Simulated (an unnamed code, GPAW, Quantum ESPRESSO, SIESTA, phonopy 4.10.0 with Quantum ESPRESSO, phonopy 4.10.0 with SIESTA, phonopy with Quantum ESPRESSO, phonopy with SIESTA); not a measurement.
**LaW (Pm-3m): modes at Γ in several programs**

Aim: the zone-centre modes of LaW (Pm-3m) from the forces on displaced atoms, in more than one program.

Main program and level: Quantum ESPRESSO 7.5; DFT PBE, plane waves, GBRV ultrasoft pseudopotentials (first level).

Report form: the programs' logs are mostly left out.

The structure was built from a prototype and need not be the compound's stable phase.

## 1. The starting structure

The structure is cubic, space group Pm-3m (No. 221). Conventional cell: a = 3.688 Å, b = 3.688 Å, c = 3.688 Å, α = 90.00°, β = 90.00°, γ = 90.00°. Nearest to La lie 8 W at 3.19 Å. Nearest to W lie 8 La at 3.19 Å. Farther neighbours are not listed.

As a file:

```cif
data_structure
_symmetry_space_group_name_H-M 'Pm-3m'
_symmetry_Int_Tables_number 221
_cell_length_a 3.6880
_cell_length_b 3.6880
_cell_length_c 3.6880
_cell_angle_alpha 90.000
_cell_angle_beta 90.000
_cell_angle_gamma 90.000
_cell_volume 50.16
loop_
_atom_site_label
_atom_site_type_symbol
_atom_site_symmetry_multiplicity
_atom_site_Wyckoff_symbol
_atom_site_fract_x
_atom_site_fract_y
_atom_site_fract_z
_atom_site_occupancy
La1 La 1 a 0.00000 0.00000 0.00000 1
W1 W 1 b 0.50000 0.50000 0.50000 1
```

## 2. A probe with smearing

A cheap run with smearing and empty bands tells whether the crystal has a gap, which sets the smearing width and the k meshes later on.

This step: DFT PBE, scalar-relativistic, plane waves, PAW; PAW set soft_1 (unnamed code).

input.yaml reads:

```yaml
crystal:
  lattice:
    - [3.68795695, 0.0, 0.0]
    - [0.0, 3.68795695, 0.0]
    - [0.0, 0.0, 3.68795695]
  atoms:
    - { symbol: La, position: [0.0, 0.0, 0.0] }
    - { symbol: W, position: [0.5, 0.5, 0.5] }
kpoints:
  mp_grid: { grid: [6, 6, 6] }
hamiltonian:
  xc: pbe
  pseudopotentials: { kind: paw, paw: { folder: soft_1 } }
scf:
  occupations: { method: gaussian, width: 0.1 }
output:
  forces: true
  stress: true
  eigenvalues: true
```

Launch:

```bash
> dft run input.yaml --threads 4 --pin off --max-ram 9216MiB --backend cpu --events-out ev --progress --plain --runs-dir out
```

Wall time 0.49 s (4 threads of Arm Neoverse V2, shared host); peak memory 0.39 GiB.

Worked out from the results:

```
pressure          : -4.382 GPa
volume per atom   : 25.08 Å³
gap on the k-mesh : 0 eV
```

No gap opens on this mesh, so smearing is kept; the start stands at -4.4 GPa.

## 3. The level's own cell, Quantum ESPRESSO PBE

A level has its own equilibrium cell, which is sought here; levels that aren't relaxed below take the first one's cell. Plane waves with GBRV ultrasoft potentials: the basis doesn't move with the atoms and converges with the cutoff.

This step: DFT PBE, plane waves, GBRV ultrasoft pseudopotentials (Quantum ESPRESSO 7.5).

relax.py reads:

```python
import os
import numpy as np
from ase.io import read, write
from ase.calculators.espresso import Espresso, EspressoProfile
from ase.constraints import FixSymmetry
from ase.optimize import BFGS
from ase.filters import FrechetCellFilter

def calculator(label):
    return Espresso(profile=EspressoProfile(command='mpirun -n 4 pw.x -nk 4', pseudo_dir=os.path.abspath('pseudo')), directory=label,
                    pseudopotentials={'La': 'La.upf', 'W': 'W.upf'}, kpts=(12, 12, 12),
                    input_data=dict(ecutwfc=54.0, ecutrho=324.0, occupations='smearing', smearing='fd', degauss=0.00735, conv_thr=1e-10,
                                    mixing_beta=0.7, electron_maxstep=200, tprnfor=True, tstress=True, disk_io='none'))

atoms = read('POSCAR')
atoms.set_constraint(FixSymmetry(atoms, symprec=1e-3))
atoms.calc = calculator('relax')
opt = BFGS(FrechetCellFilter(atoms), trajectory='relax.traj')
if not opt.run(fmax=0.002, steps=80):
    raise RuntimeError('relaxation not converged')
print('cell', atoms.cell.cellpar().round(4), 'volume per atom', round(atoms.get_volume() / len(atoms), 4))
```

POSCAR reads:

```
La W 
 1.0000000000000000
     3.6879569499999998    0.0000000000000000    0.0000000000000000
     0.0000000000000000    3.6879569499999998    0.0000000000000000
     0.0000000000000000    0.0000000000000000    3.6879569499999998
 La  W  
   1   1
Direct
  0.0000000000000000  0.0000000000000000  0.0000000000000000
  0.5000000000000000  0.5000000000000000  0.5000000000000000
```

Launch:

```bash
> python relax.py
```

Relaxation path:

```
step  energy less that of the first step (eV)  volume (Å³)
   1                                   0.0000        50.16
   2                                  -0.0114        49.57
   3                                  -0.0263        47.71
   4                                  -0.0264        47.80
```

```
conventional cell, symmetrised  before  after  change
                         a (Å)   3.688  3.629  -1.6 %
                         b (Å)   3.688  3.629  -1.6 %
                         c (Å)   3.688  3.629  -1.6 %
              volume (Å³/atom)   25.08  23.90  -4.7 %
```

Final coordinates:

```
CELL_PARAMETERS angstrom
3.62906 0.00000 0.00000
0.00000 3.62906 0.00000
0.00000 0.00000 3.62906
ATOMIC_POSITIONS crystal
La 0.00000 0.00000 0.00000
W 0.50000 0.50000 0.50000
```

Worked out from the results:

| Item | Value |
| --- | --- |
| volume per atom | 23.90 Å³ |

The cutoff is raised for this step, since the stress converges more slowly than the forces and a low one would shrink the cell.

## 4. Displaced cells, Quantum ESPRESSO PBE (own cell)

At the zone centre all cells move alike, so single atoms of the unit cell are moved, by 0.03 Å along the few directions that symmetry leaves unlike.

forces.py reads:

```python
import os
import numpy as np
from ase.io import read, write
from ase.calculators.espresso import Espresso, EspressoProfile
from glob import glob

def calculator(label):
    return Espresso(profile=EspressoProfile(command='mpirun -n 4 pw.x -nk 4', pseudo_dir=os.path.abspath('pseudo')), directory=label,
                    pseudopotentials={'La': 'La.upf', 'W': 'W.upf'}, kpts=(12, 12, 12),
                    input_data=dict(ecutwfc=40.0, ecutrho=240.0, occupations='smearing', smearing='fd', degauss=0.00735, conv_thr=1e-10,
                                    mixing_beta=0.7, electron_maxstep=200, tprnfor=True, tstress=False, disk_io='none'))

forces = []
for name in sorted(glob('POSCAR-*')):
    atoms = read(name, format='vasp')
    atoms.calc = calculator(name.replace('POSCAR', 'disp'))
    forces.append(atoms.get_forces())
    print(name, 'energy', round(atoms.get_potential_energy(), 6), 'eV  largest force', round(float(abs(forces[-1]).max()), 5), 'eV/A', flush=True)
np.save('forces.npy', np.array(forces))
```

POSCAR reads:

```
La W 
 1.0000000000000000
     3.6290645999999995    0.0000000000000000    0.0000000000000000
     0.0000000000000000    3.6290645999999995    0.0000000000000000
     0.0000000000000000    0.0000000000000000    3.6290645999999995
 La  W  
   1   1
Direct
  0.0000000000000000  0.0000000000000000  0.0000000000000000
  0.4999999999999999  0.4999999999999999  0.4999999999999999
```

displace.py reads:

```python
import phonopy
from phonopy.interface.calculator import read_crystal_structure, write_supercells_with_displacements

cell, info = read_crystal_structure('POSCAR', interface_mode='vasp')
ph = phonopy.Phonopy(cell, supercell_matrix=[1, 1, 1], primitive_matrix='P')
ph.generate_displacements(distance=0.03)
write_supercells_with_displacements('vasp', ph.supercell, ph.supercells_with_displacements)
ph.save('phonopy_disp.yaml')
print(len(ph.supercells_with_displacements), 'displaced supercells of', len(ph.supercell), 'atoms')
```

Launch:

```bash
> python displace.py
> python forces.py
```

The largest force component is 0.12 eV/Å. The forces are taken at 40 Ry, well under the cutoff of the relaxation, so they carry a larger basis error.

## 5. Force constants by phonopy, Quantum ESPRESSO PBE (own cell)

Forces over shifts give the constants, symmetry fills in the rest, and the drift of the forces is removed so that the acoustic modes vanish at Γ.

phonons.py reads:

```python
import numpy as np
import phonopy

ph = phonopy.load('phonopy_disp.yaml', produce_fc=False, is_nac=False)
f = np.load('forces.npy')
ph.forces = f - f.mean(axis=1, keepdims=True)
ph.produce_force_constants()
ph.symmetrize_force_constants()
ph.run_qpoints([[0, 0, 0]])
print('THz', np.round(ph.qpoints.frequencies[0], 3))
ph.set_irreps([0, 0, 0], degeneracy_tolerance=0.05)
ph.show_irreps()
```

Launch:

```bash
> python phonons.py
```

Numbers from this step:

```
highest optical zone-centre mode (no LO-TO term) : 116.0 cm⁻¹
lowest optical zone-centre mode                  : 116.0 cm⁻¹
```

No LO-TO term; unit eigenvectors of the mass-weighted matrix. The modes at Γ (shares of kinetic energy by element, %):

```
mode  frequency (cm⁻¹)  symmetry  La %  W %
   1               0.0       T1u    43   57
   2               0.0       T1u    43   57
   3               0.0       T1u    43   57
   4             116.0       T1u    57   43
   5             116.0       T1u    57   43
   6             116.0       T1u    57   43
```

Displacements in mode 4 (116.0 cm⁻¹), the largest set to 1:
```
La1  0.00  0.00  1.00
W2   0.00  0.00 -0.76
```

The lowest optical mode at Γ lies at 116 cm⁻¹.

## 6. The level's own cell, SIESTA PBE TZP

A level has its own equilibrium cell, which is sought here; levels that aren't relaxed below take the first one's cell. Strictly confined atomic orbitals (TZP) keep the basis small; forces then carry an error of the basis and a ripple from the real-space grid.

This step: DFT PBE, numerical atomic orbitals (TZP), PseudoDojo norm-conserving pseudopotentials converted to PSML (SIESTA 5.4.2).

relax.py reads:

```python
import os
import numpy as np
from ase.io import read, write
from ase.units import Rydberg
from ase.calculators.siesta import Siesta
from ase.calculators.siesta.parameters import Species
from ase.constraints import FixSymmetry
from ase.optimize import BFGS
from ase.filters import FrechetCellFilter

def calculator(label):
    return Siesta(label='siesta', directory=label, command='mpirun -n 4 siesta < PREFIX.fdf > PREFIX.out', xc='PBE', basis_set='TZP',
                  energy_shift=0.005 * Rydberg, mesh_cutoff=800 * Rydberg, spin='non-polarized', pseudo_path=os.path.abspath('pseudo'), symlink_pseudos=True,
                  species=[Species(symbol=e, basis_set='TZP', pseudopotential=e + '.psml') for e in ['La', 'W']],
                  fdf_arguments={'kgrid.MonkhorstPack': ['12 0 0 0.0', '0 12 0 0.0', '0 0 12 0.0'], 'SCF.DM.Tolerance': 1e-6, 'MaxSCFIterations': 200, 'SCF.MustConverge': True,
                                 'ElectronicTemperature': '0.1 eV', 'SCF.Mixer.Weight': 0.2, 'SCF.Mixer.History': 8, 'Diag.ParallelOverK': True,
                                 'Grid.CellSampling': ['0.5 0.5 0.0', '0.5 0.0 0.5', '0.0 0.5 0.5']})

atoms = read('POSCAR')
atoms.set_constraint(FixSymmetry(atoms, symprec=1e-3))
atoms.calc = calculator('relax')
opt = BFGS(FrechetCellFilter(atoms), trajectory='relax.traj')
if not opt.run(fmax=0.002, steps=80):
    raise RuntimeError('relaxation not converged')
print('cell', atoms.cell.cellpar().round(4), 'volume per atom', round(atoms.get_volume() / len(atoms), 4))
```

POSCAR is that of step 4.

Launch:

```bash
> python relax.py
```

The steps of the relaxation:

```
step  energy less that of the first step (eV)  volume (Å³)
   1                                   0.0000        47.80
   2                                  -0.0096        48.32
   3                                  -0.0193        49.74
   4                                  -0.0194        49.64
```

```
conventional cell, symmetrised  before  after  change
                         a (Å)   3.629  3.675  +1.3 %
                         b (Å)   3.629  3.675  +1.3 %
                         c (Å)   3.629  3.675  +1.3 %
              volume (Å³/atom)   23.90  24.82  +3.9 %
```

The relaxed structure:

```
La W
1.0
     3.67518    0.00000    0.00000
     0.00000    3.67518    0.00000
     0.00000    0.00000    3.67518
La W
1 1
Direct
  0.00000 0.00000 0.00000
  0.50000 0.50000 0.50000
```

Numbers from this step:

* volume per atom: 24.82 Å³

Its volume is 3.9 % above that of the first level.

## 7. Displaced cells, SIESTA PBE TZP (own cell)

forces.py reads:

```python
import os
import numpy as np
from ase.io import read, write
from ase.units import Rydberg
from ase.calculators.siesta import Siesta
from ase.calculators.siesta.parameters import Species
from glob import glob

def calculator(label):
    return Siesta(label='siesta', directory=label, command='mpirun -n 4 siesta < PREFIX.fdf > PREFIX.out', xc='PBE', basis_set='TZP',
                  energy_shift=0.005 * Rydberg, mesh_cutoff=800 * Rydberg, spin='non-polarized', pseudo_path=os.path.abspath('pseudo'), symlink_pseudos=True,
                  species=[Species(symbol=e, basis_set='TZP', pseudopotential=e + '.psml') for e in ['La', 'W']],
                  fdf_arguments={'kgrid.MonkhorstPack': ['12 0 0 0.0', '0 12 0 0.0', '0 0 12 0.0'], 'SCF.DM.Tolerance': 1e-6, 'MaxSCFIterations': 200, 'SCF.MustConverge': True,
                                 'ElectronicTemperature': '0.1 eV', 'SCF.Mixer.Weight': 0.2, 'SCF.Mixer.History': 8, 'Diag.ParallelOverK': True,
                                 'Grid.CellSampling': ['0.5 0.5 0.0', '0.5 0.0 0.5', '0.0 0.5 0.5']})

forces = []
for name in sorted(glob('POSCAR-*')):
    atoms = read(name, format='vasp')
    atoms.calc = calculator(name.replace('POSCAR', 'disp'))
    forces.append(atoms.get_forces())
    print(name, 'energy', round(atoms.get_potential_energy(), 6), 'eV  largest force', round(float(abs(forces[-1]).max()), 5), 'eV/A', flush=True)
np.save('forces.npy', np.array(forces))
```

POSCAR reads:

```
La W 
 1.0000000000000000
     3.6751752999999998    0.0000000000000000    0.0000000000000000
     0.0000000000000000    3.6751752999999998    0.0000000000000000
     0.0000000000000000    0.0000000000000000    3.6751752999999998
 La  W  
   1   1
Direct
  0.0000000000000000  0.0000000000000000  0.0000000000000000
  0.4999999999999999  0.4999999999999999  0.4999999999999999
```

displace.py is that of step 4.

Launch:

```bash
> python displace.py
> python forces.py
```

Numbers from this step:

| Item | Value |
| --- | --- |
| net force left over, by displaced cell | 1.40e-4, 3.00e-4 eV/Å |

The largest force component is 0.17 eV/Å.

## 8. From forces to phonons, SIESTA PBE TZP (own cell)

phonons.py is that of step 5.

Launch:

```bash
> python phonons.py
```

Numbers from this step:

- highest optical zone-centre mode (no LO-TO term): 140.4 cm⁻¹
- lowest optical zone-centre mode: 140.4 cm⁻¹

No LO-TO term; unit eigenvectors of the mass-weighted matrix. Modes at Γ, with each element's share of the kinetic energy:

```
mode  frequency (cm⁻¹)  symmetry  La %  W %
   1               0.0       T1u    43   57
   2               0.0       T1u    43   57
   3               0.0       T1u    43   57
   4             140.4       T1u    57   43
   5             140.4       T1u    57   43
   6             140.4       T1u    57   43
```

The highest optical mode goes from 116 cm⁻¹ in the first level to 140 cm⁻¹, in a cell 3.9 % larger, far more than the cell should explain.

## 9. Side by side: Quantum ESPRESSO PBE GBRV ultrasoft 40 (own cell) and SIESTA PBE TZP (own cell)

Both runs label their modes, so like is set beside like.

The SIESTA run has an energy shift of 0.005 Ry.

Numbers from this step:

```yaml
root_mean_square_difference: 24.38 cm⁻¹
largest_difference: 24.38 cm⁻¹
```

Optical modes, paired by symmetry label. Frequencies side by side, by row:

```
q (reciprocal lattice)  mode  Quantum ESPRESSO PBE GBRV ultrasoft 40 (own cell) (cm⁻¹)  SIESTA PBE TZP (own cell) (cm⁻¹)
                 0 0 0     4                                                       116                             140.4
                 0 0 0     5                                                       116                             140.4
                 0 0 0     6                                                       116                             140.4
```

The largest difference on the solved modes is 24.4 cm⁻¹, 21 % of the first level's highest frequency, on a mode that goes from 116 to 140 cm⁻¹. With one functional a miss of this size is no scatter between programs: it points to the atomic-orbital basis or the pseudopotentials of the second run.

## 10. Relaxing the cell, SIESTA PBE DZP

A level has its own equilibrium cell, which is sought here; levels that aren't relaxed below take the first one's cell. Strictly confined atomic orbitals (DZP) keep the basis small; forces then carry an error of the basis and a ripple from the real-space grid.

This step: DFT PBE, numerical atomic orbitals (DZP), PseudoDojo norm-conserving pseudopotentials converted to PSML (SIESTA 5.4.2).

relax.py, as its differences from that of step 6:

```diff
@@ -11,5 +11,5 @@
 def calculator(label):
-    return Siesta(label='siesta', directory=label, command='mpirun -n 4 siesta < PREFIX.fdf > PREFIX.out', xc='PBE', basis_set='TZP',
-                  energy_shift=0.005 * Rydberg, mesh_cutoff=800 * Rydberg, spin='non-polarized', pseudo_path=os.path.abspath('pseudo'), symlink_pseudos=True,
-                  species=[Species(symbol=e, basis_set='TZP', pseudopotential=e + '.psml') for e in ['La', 'W']],
+    return Siesta(label='siesta', directory=label, command='mpirun -n 4 siesta < PREFIX.fdf > PREFIX.out', xc='PBE', basis_set='DZP',
+                  energy_shift=0.02 * Rydberg, mesh_cutoff=800 * Rydberg, spin='non-polarized', pseudo_path=os.path.abspath('pseudo'), symlink_pseudos=True,
+                  species=[Species(symbol=e, basis_set='DZP', pseudopotential=e + '.psml') for e in ['La', 'W']],
                   fdf_arguments={'kgrid.MonkhorstPack': ['12 0 0 0.0', '0 12 0 0.0', '0 0 12 0.0'], 'SCF.DM.Tolerance': 1e-6, 'MaxSCFIterations': 200, 'SCF.MustConverge': True,
```

POSCAR reads:

```
La W 
 1.0000000000000000
     3.6290645999999995    0.0000000000000000    0.0000000000000000
     0.0000000000000000    3.6290645999999995    0.0000000000000000
     0.0000000000000000    0.0000000000000000    3.6290645999999995
 La  W  
   1   1
Direct
  0.0000000000000000  0.0000000000000000  0.0000000000000000
  0.4999999999999999  0.4999999999999999  0.4999999999999999
```

Launch:

```bash
> python relax.py
```

Step by step:

```
step  energy less that of the first step (eV)  volume (Å³)
   1                                   0.0000        47.80
   2                                  -0.0038        47.46
   3                                  -0.0073        46.74
   4                                  -0.0073        46.78
```

```
conventional cell, symmetrised  before  after  change
                         a (Å)   3.629  3.603  -0.7 %
                         b (Å)   3.629  3.603  -0.7 %
                         c (Å)   3.629  3.603  -0.7 %
              volume (Å³/atom)   23.90  23.39  -2.1 %
```

The relaxed structure:

```cif
data_structure
_symmetry_space_group_name_H-M 'P 1'
_symmetry_Int_Tables_number 1
_cell_length_a 3.6032
_cell_length_b 3.6032
_cell_length_c 3.6032
_cell_angle_alpha 90.000
_cell_angle_beta 90.000
_cell_angle_gamma 90.000
_cell_volume 46.78
loop_
_atom_site_label
_atom_site_type_symbol
_atom_site_fract_x
_atom_site_fract_y
_atom_site_fract_z
_atom_site_occupancy
La1 La 0.00000 0.00000 0.00000 1
W2 W 0.50000 0.50000 0.50000 1
```

Worked out from the results:

* volume per atom: 23.39 Å³

Its volume is 2.1 % below that of the first level.

## 11. Displaced cells, SIESTA PBE DZP (own cell)

forces.py, as its differences from that of step 7:

```diff
@@ -9,5 +9,5 @@
 def calculator(label):
-    return Siesta(label='siesta', directory=label, command='mpirun -n 4 siesta < PREFIX.fdf > PREFIX.out', xc='PBE', basis_set='TZP',
-                  energy_shift=0.005 * Rydberg, mesh_cutoff=800 * Rydberg, spin='non-polarized', pseudo_path=os.path.abspath('pseudo'), symlink_pseudos=True,
-                  species=[Species(symbol=e, basis_set='TZP', pseudopotential=e + '.psml') for e in ['La', 'W']],
+    return Siesta(label='siesta', directory=label, command='mpirun -n 4 siesta < PREFIX.fdf > PREFIX.out', xc='PBE', basis_set='DZP',
+                  energy_shift=0.02 * Rydberg, mesh_cutoff=800 * Rydberg, spin='non-polarized', pseudo_path=os.path.abspath('pseudo'), symlink_pseudos=True,
+                  species=[Species(symbol=e, basis_set='DZP', pseudopotential=e + '.psml') for e in ['La', 'W']],
                   fdf_arguments={'kgrid.MonkhorstPack': ['12 0 0 0.0', '0 12 0 0.0', '0 0 12 0.0'], 'SCF.DM.Tolerance': 1e-6, 'MaxSCFIterations': 200, 'SCF.MustConverge': True,
```

POSCAR reads:

```
La W 
 1.0000000000000000
     3.6032098999999986    0.0000000000000000    0.0000000000000000
     0.0000000000000000    3.6032098999999986    0.0000000000000000
     0.0000000000000000    0.0000000000000000    3.6032098999999986
 La  W  
   1   1
Direct
  0.0000000000000000  0.0000000000000000  0.0000000000000000
  0.5000000000000000  0.5000000000000000  0.5000000000000000
```

displace.py is that of step 7.

Launch:

```bash
> python displace.py
> python forces.py
```

Worked out from the results:

```
net force left over, by displaced cell : 0.00138, 1.50e-4 eV/Å
```

The largest force component is 0.15 eV/Å.

[end of part 1 of 2]

[Host names and launcher messages were left out of these logs when they were recorded.]

[Logs are printed without paths, hosts, clocks, repeated set-up lines and the standing remarks that a program may print on its own settings, such as how far it seeks lower states.]

[Hosts, paths, dates, database ids (printed as entryN), source tags and the programs' standing remarks are cut or masked in the printed files.]
